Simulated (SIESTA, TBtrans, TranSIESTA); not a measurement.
# Green-function transport: 2 layers of 1T-SnSe2 between Ca(111) leads, the lead typed as fcc, part 2 of 2

Aim: how much does the transmission of 2 layers of 1T-SnSe2 between Ca(111) leads, the lead typed as fcc hang on the level of theory, and what does each level cost? The current runs along the third cell vector; the first and last atoms are layers of the leads.

SIESTA 5.4.2, TranSIESTA 5.4.2 and TBtrans 5.4.2; PBE, numerical atomic orbitals (DZP), PseudoDojo norm-conserving files converted to PSML; other levels are named step by step (the session's first sound run).

So far, transmission at the Fermi level: step 4 (transmission at zero bias, case PBE, DZP) 0.234; step 6 (case basis TZP) 0.238; step 8 (LDA PseudoDojo norm-conserving, case functional LDA) 0.239.

## (11) The junction at zero bias, case basis SZP

This step: PBE, numerical atomic orbitals (SZP), PseudoDojo norm-conserving files converted to PSML; open system by non-equilibrium Green functions (TranSIESTA 5.4.2).

Changed here: basis SZP. A smaller basis is cheaper as a rule and a larger one more complete; the conductance shows what that is worth. The electrode was run again at this level first.

Input file DEV.fdf:

```
SystemLabel DEV
NumberOfAtoms 18
NumberOfSpecies 3
%block ChemicalSpeciesLabel
  1 20 Ca
  2 34 Se
  3 50 Sn
%endblock ChemicalSpeciesLabel
LatticeConstant 1.0 Ang
%block LatticeVectors
  3.903229 0.000000 0.000000
  1.951615 3.380296 0.000000
  0.000000 0.000000 49.006708
%endblock LatticeVectors
AtomicCoordinatesFormat Ang
%block AtomicCoordinatesAndAtomicSpecies
  0.000000 0.000000 1.593487 1
  1.951615 1.126765 4.780460 1
  3.903229 2.253531 7.967434 1
  0.000000 0.000000 11.154407 1
  1.951615 1.126765 14.341381 1
  3.903229 2.253531 17.528354 1
  0.000000 0.000000 19.828354 2
  1.951615 1.126765 21.428354 3
  3.903229 2.253531 23.028354 2
  0.000000 0.000000 25.978354 2
  1.951615 1.126765 27.578354 3
  3.903229 2.253531 29.178354 2
  0.000000 0.000000 31.478354 1
  1.951615 1.126765 34.665328 1
  3.903229 2.253531 37.852301 1
  0.000000 0.000000 41.039275 1
  1.951615 1.126765 44.226248 1
  3.903229 2.253531 47.413222 1
%endblock AtomicCoordinatesAndAtomicSpecies
XC.Functional GGA
XC.Authors PBE
PAO.BasisSize SZP
PAO.EnergyShift 0.01 Ry
PAO.SplitNorm 0.15
Mesh.Cutoff 300 Ry
ElectronicTemperature 300 K
Spin non-polarized
MaxSCFIterations 200
SCF.MustConverge true
SCF.DM.Tolerance 0.002
SCF.H.Tolerance 0.03 eV
TS.SCF.DM.Tolerance 0.0001
TS.SCF.H.Tolerance 2.205e-04 Ry
SCF.Mixer.Method Pulay
SCF.Mixer.Weight 0.05
SCF.Mixer.History 10
WriteMullikenPop 1
%block kgrid.MonkhorstPack
  8 0 0 0.0
  0 8 0 0.0
  0 0 2 0.0
%endblock kgrid.MonkhorstPack
%block TS.Elecs
  Left
  Right
%endblock TS.Elecs
%block TS.Elec.Left
  HS ELEC.TSHS
  DM-init bulk
  chemical-potential Left
  semi-inf-direction -A3
  electrode-position 1
  bulk true
  Eta 0.0001 eV
  Out-of-core true
  tbt.Out-of-core false
%endblock TS.Elec.Left
%block TS.Elec.Right
  HS ELEC.TSHS
  DM-init bulk
  chemical-potential Right
  semi-inf-direction +A3
  electrode-position end -1
  bulk true
  Eta 0.0001 eV
  Out-of-core true
  tbt.Out-of-core false
%endblock TS.Elec.Right
%block TS.ChemPots
  Left
  Right
%endblock TS.ChemPots
%block TS.ChemPot.Left
  mu V/2
  contour.eq
    begin
      C-Left
      T-Left
    end
%endblock TS.ChemPot.Left
%block TS.Contour.C-Left
  part circle
  from -70.0 eV + V/2 to -10 kT + V/2
  points 40
  method g-legendre
%endblock TS.Contour.C-Left
%block TS.Contour.T-Left
  part tail
  from prev to inf
  points 10
  method g-fermi
%endblock TS.Contour.T-Left
%block TS.ChemPot.Right
  mu -V/2
  contour.eq
    begin
      C-Right
      T-Right
    end
%endblock TS.ChemPot.Right
%block TS.Contour.C-Right
  part circle
  from -70.0 eV - V/2 to -10 kT - V/2
  points 40
  method g-legendre
%endblock TS.Contour.C-Right
%block TS.Contour.T-Right
  part tail
  from prev to inf
  points 10
  method g-fermi
%endblock TS.Contour.T-Right
TS.Elecs.Neglect.Principal true
TS.Contours.Eq.Pole 2.5 eV
%block TS.Contours.nEq
  neq
%endblock TS.Contours.nEq
%block TS.Contour.nEq.neq
  part line
  from -|V|/2 - 5 kT to |V|/2 + 5 kT
  delta 0.02 eV
  method mid-rule
%endblock TS.Contour.nEq.neq
Diag.ParallelOverK true
SaveElectrostaticPotential true
DM.UseSaveDM true
SolutionMethod transiesta
TS.Voltage 0 eV
TS.SCF.dQ.Converge false
TS.Contours.nEq.Eta 0.005 eV
```

Run with:

```
OMP_NUM_THREADS=1 mpirun -n 4 siesta DEV.fdf > szp.scf0.out
```

Run time: 48 s. Hardware: 4 MPI ranks of Intel Xeon Platinum 8488C (Sapphire Rapids), shared host; peak memory 0.96 GiB.

The open region is not held to a fixed charge; it ends 0.0070 electron under neutrality, which is small. The largest force on an atom between the electrode layers and over 3 Å from them is 2.4 eV/Å, so this geometry lies well off its minimum at this level.

## (12) Transmission at zero bias, case basis SZP

This step: PBE, numerical atomic orbitals (SZP), PseudoDojo norm-conserving files converted to PSML; open system by non-equilibrium Green functions (TBtrans 5.4.2).

Input file TBT.fdf:

```
TS.Voltage 0 eV
%block TBT.k
  14 0 0 0.0
  0 14 0 0.0
  0 0 1 0.0
%endblock TBT.k
%block TBT.Contour.line
  from -1.02 eV to 1.02 eV
  delta 0.04 eV
  method mid-rule
%endblock TBT.Contour.line
TBT.T.Bulk true
TBT.DOS.Gf true
TBT.T.Eig 0
TBT.Elecs.Eta 0.0001 eV
%include DEV.fdf
```

Run with:

```
OMP_NUM_THREADS=1 mpirun -n 4 tbtrans TBT.fdf > szp.tbt0.out
```

Run time: 5.7 s. Hardware: 4 MPI ranks; peak memory 0.19 GiB.

One spin. The transmission by energy, zero at the Fermi level:

| energy (eV) | transmission |
| --- | --- |
| -1.000 | 0.0433 |
| -0.920 | 0.0804 |
| -0.800 | 0.0457 |
| -0.720 | 0.122 |
| -0.600 | 0.183 |
| -0.520 | 0.173 |
| -0.440 | 0.162 |
| -0.320 | 0.184 |
| -0.240 | 0.255 |
| -0.160 | 0.179 |
| -0.040 | 0.253 |
| 0.000 | 0.208 |
| 0.040 | 0.184 |
| 0.160 | 0.211 |
| 0.240 | 0.120 |
| 0.320 | 0.109 |
| 0.440 | 0.147 |
| 0.520 | 0.203 |
| 0.600 | 0.208 |
| 0.720 | 0.171 |
| 0.800 | 0.0882 |
| 0.920 | 0.0503 |
| 1.000 | 0.0261 |

The conductance is 0.209 G0, 7.0 % under that of the case PBE, DZP. Per area that is a resistance of 0.00814 Ω µm², or 6.69 fΩ m² once the contact resistance of the lead's 1.168 channels (thermal mean) is taken off.

## (13) Levels compared

This step: transmission of one junction over levels of basis, functional and code, with cost (SIESTA post-processed).

The levels are set side by side. They share one geometry, unless a row names other leads, so they differ by the settings that each row names.

Times from shared hosts; unsound rungs are left out. Ladder, by row:

| level | program | T at E_F, sum over listed spins | conductance (G0) | r.m.s. of T(E) from the first row | core-minutes, all zero-bias steps |
| --- | --- | --- | --- | --- | --- |
| PBE, DZP | TBtrans | 0.2343 | 0.2247 | 0 | 4.79 |
| basis TZP | TBtrans | 0.2375 | 0.2262 | 0.00883 | 6.17 |
| functional LDA | TBtrans | 0.2387 | 0.2344 | 0.01663 | 4.3 |
| basis SZP | TBtrans | 0.208 | 0.2091 | 0.0217 | 3.84 |

1e-10 stands for smaller values and for energies where a level's lead has no channel. The transmission by energy, zero at the Fermi level:

| energy (eV) | PBE, DZP | basis TZP | functional LDA | basis SZP |
| --- | --- | --- | --- | --- |
| -1.000 | 0.0540 | 0.0564 | 0.0700 | 0.0433 |
| -0.920 | 0.0942 | 0.0966 | 0.107 | 0.0804 |
| -0.840 | 0.112 | 0.110 | 0.101 | 0.101 |
| -0.760 | 0.109 | 0.109 | 0.0992 | 0.0542 |
| -0.680 | 0.116 | 0.117 | 0.118 | 0.118 |
| -0.600 | 0.164 | 0.165 | 0.189 | 0.183 |
| -0.520 | 0.190 | 0.191 | 0.191 | 0.173 |
| -0.440 | 0.149 | 0.149 | 0.168 | 0.162 |
| -0.360 | 0.210 | 0.210 | 0.203 | 0.172 |
| -0.280 | 0.206 | 0.211 | 0.227 | 0.225 |
| -0.200 | 0.318 | 0.315 | 0.316 | 0.230 |
| -0.120 | 0.182 | 0.177 | 0.200 | 0.169 |
| -0.040 | 0.258 | 0.256 | 0.274 | 0.253 |
| 0.000 | 0.234 | 0.238 | 0.239 | 0.208 |
| 0.040 | 0.206 | 0.210 | 0.210 | 0.184 |
| 0.120 | 0.188 | 0.197 | 0.196 | 0.204 |
| 0.160 | 0.217 | 0.240 | 0.277 | 0.211 |
| 0.200 | 0.207 | 0.226 | 0.242 | 0.192 |
| 0.280 | 0.117 | 0.124 | 0.129 | 0.129 |
| 0.360 | 0.106 | 0.104 | 0.104 | 0.111 |
| 0.440 | 0.119 | 0.119 | 0.120 | 0.147 |
| 0.520 | 0.166 | 0.188 | 0.161 | 0.203 |
| 0.600 | 0.207 | 0.222 | 0.218 | 0.208 |
| 0.680 | 0.174 | 0.171 | 0.172 | 0.175 |
| 0.760 | 0.123 | 0.112 | 0.118 | 0.132 |
| 0.840 | 0.0640 | 0.0611 | 0.0610 | 0.0658 |
| 0.920 | 0.0390 | 0.0364 | 0.0366 | 0.0503 |
| 1.000 | 0.0200 | 0.0201 | 0.0209 | 0.0261 |

## (14) The electrode run with other settings

This step: PBE, numerical atomic orbitals (DZP), PseudoDojo norm-conserving files converted to PSML; periodic bulk run (SIESTA 5.4.2).

System of this step: principal layer of the lead. The cell holds 3 atoms: 3 Ca. Cell: a = 3.903 Å, b = 3.903 Å, c = 9.561 Å, α = 90.0°, β = 90.0°, γ = 60.0°. The structure's axis is c.

Input file ELEC.fdf:

```
SystemLabel ELEC
NumberOfAtoms 3
NumberOfSpecies 3
%block ChemicalSpeciesLabel
  1 20 Ca
  2 34 Se
  3 50 Sn
%endblock ChemicalSpeciesLabel
LatticeConstant 1.0 Ang
%block LatticeVectors
  3.903229 0.000000 0.000000
  1.951615 3.380296 0.000000
  0.000000 0.000000 9.560920
%endblock LatticeVectors
AtomicCoordinatesFormat Ang
%block AtomicCoordinatesAndAtomicSpecies
  0.000000 0.000000 1.593487 1
  1.951615 1.126765 4.780460 1
  3.903229 2.253531 7.967434 1
%endblock AtomicCoordinatesAndAtomicSpecies
XC.Functional GGA
XC.Authors PBE
PAO.BasisSize DZP
PAO.EnergyShift 0.01 Ry
PAO.SplitNorm 0.3
Mesh.Cutoff 300 Ry
ElectronicTemperature 300 K
Spin non-polarized
MaxSCFIterations 200
SCF.MustConverge true
SCF.DM.Tolerance 0.0001
SCF.H.Tolerance 0.001 eV
SCF.Mixer.Method Pulay
SCF.Mixer.Weight 0.05
SCF.Mixer.History 10
WriteMullikenPop 1
%block kgrid.MonkhorstPack
  8 0 0 0.0
  0 8 0 0.0
  0 0 10 0.0
%endblock kgrid.MonkhorstPack
Diag.ParallelOverK true
TS.HS.Save true
TS.DE.Save true
```

Run with:

```
OMP_NUM_THREADS=1 mpirun -n 4 siesta ELEC.fdf > dzp.v0.lead.out
```

It took 4.8 s on 4 MPI ranks; peak memory 0.76 GiB.

The run finished with changed settings (split = 0.3); it serves as a test.

## (15) The junction at zero bias

This step: PBE, numerical atomic orbitals (DZP), PseudoDojo norm-conserving files converted to PSML; open system by non-equilibrium Green functions (TranSIESTA 5.4.2).

System of this step: 2 layers of 1T-SnSe2 between Ca(111) leads, the lead typed as fcc. The cell holds 18 atoms: 12 Ca, 4 Se and 2 Sn. Cell: a = 3.903 Å, b = 3.903 Å, c = 49.007 Å, α = 90.0°, β = 90.0°, γ = 60.0°. Regions: left electrode layer, 3 atoms (3 Ca); scattering region, 12 atoms (6 Ca, 4 Se and 2 Sn); right electrode layer, 3 atoms (3 Ca). The structure's axis is c.

Changed here: split 0.3. The split norm shapes the second zeta. The electrode was run again at this level first.

Changes to DEV.fdf since step 11:

```diff
@@ -37,5 +37,5 @@
 XC.Authors PBE
-PAO.BasisSize SZP
+PAO.BasisSize DZP
 PAO.EnergyShift 0.01 Ry
-PAO.SplitNorm 0.15
+PAO.SplitNorm 0.3
 Mesh.Cutoff 300 Ry
```

Run with:

```
OMP_NUM_THREADS=1 mpirun -n 4 siesta DEV.fdf > dzp.v0.scf0.out
```

Run time: 54 s. Hardware: 4 MPI ranks; peak memory 1 GiB.

The run finished with changed settings (split = 0.3); it serves as a test.

Side by side:

| quantity | this run | sound run | difference |
| --- | --- | --- | --- |
| excess charge of the open region (e) | -0.0055 | -0.00554 | 4.0e-5 |

## (16) T(E) at 0 V

This step: PBE, numerical atomic orbitals (DZP), PseudoDojo norm-conserving files converted to PSML; open system by non-equilibrium Green functions (TBtrans 5.4.2).

TBT.fdf is that of step 12.

Run with:

```
OMP_NUM_THREADS=1 mpirun -n 4 tbtrans TBT.fdf > dzp.v0.tbt0.out
```

Run time: 7.9 s. Hardware: 4 MPI ranks; peak memory 0.2 GiB.

The run finished with changed settings (split = 0.3); it serves as a test.

Side by side:

| quantity | this run | sound run | difference |
| --- | --- | --- | --- |
| transmission at the Fermi level | 0.23143 | 0.23426 | -0.00283 |
| open channels of the lead | 1.1984 | 1.1984 | 1.3e-5 |
| conductance (G₀) | 0.22314 | 0.22471 | -0.00157 |
| conductance per area (S/m²) | 1.310e14 | 1.320e14 | -9.2e11 |

## (17) What came out

| Property | Result |
| --- | --- |
| conductance, PBE, DZP | 0.225 G₀ |
| conductance, basis TZP | 0.226 G₀ |
| conductance, functional LDA | 0.234 G₀ |
| conductance, basis SZP | 0.209 G₀ |

In words: The conductance is 0.225 G0 by PBE, DZP and spans 0.209 (basis SZP) to 0.234 G0 (functional LDA) over the 4 levels of the ladder counted here; side tests aren't counted. So the choice matters little among these, but the smallest bases fail outright. In the case PBE, DZP the junction passes 19 % of what the lead's channels allow. Among rungs that give a conductance the cost spans 3.8 to 6.2 core-minutes on shared hosts, where costs within about 30 % count as alike and the number of cycles enters too; among the ladder's rungs the cheapest within 10 % of the conductance by PBE, DZP is basis SZP, functional LDA or PBE, DZP, a match at the Fermi level that need not hold over the whole curve. The geometry stands as built, unrelaxed; at zero bias the first case bears forces up to 2.2 eV/Å on atoms away from the electrode layers. In the case basis SZP T(E) doesn't run one way near the Fermi level; it lies from 0.18 to 0.25 within 0.08 eV. The transverse mesh and the energy step were not refined, so the conductance is not shown to be converged. TranSIESTA warns that the electrodes have fewer than the 20 k-points along the current that it recommends. The spacings between layers are typed values. The barrier is strained to the lead's lattice, with one termination and registry; semilocal functionals give it too small a gap. Of the session's 19 records, 4 are not shown: repeated electrode runs and relaxations, cycles of the same form as earlier ones, some side tests of settings, or summaries that rest on unsound runs.

[Logs are printed without paths, hosts, clocks, repeated set-up lines and the standing remarks that a program may print on its own settings, such as how far it seeks lower states.]

[Hosts, paths, dates, database ids (printed as entryN), source tags and the programs' standing remarks are cut or masked in the printed files.]
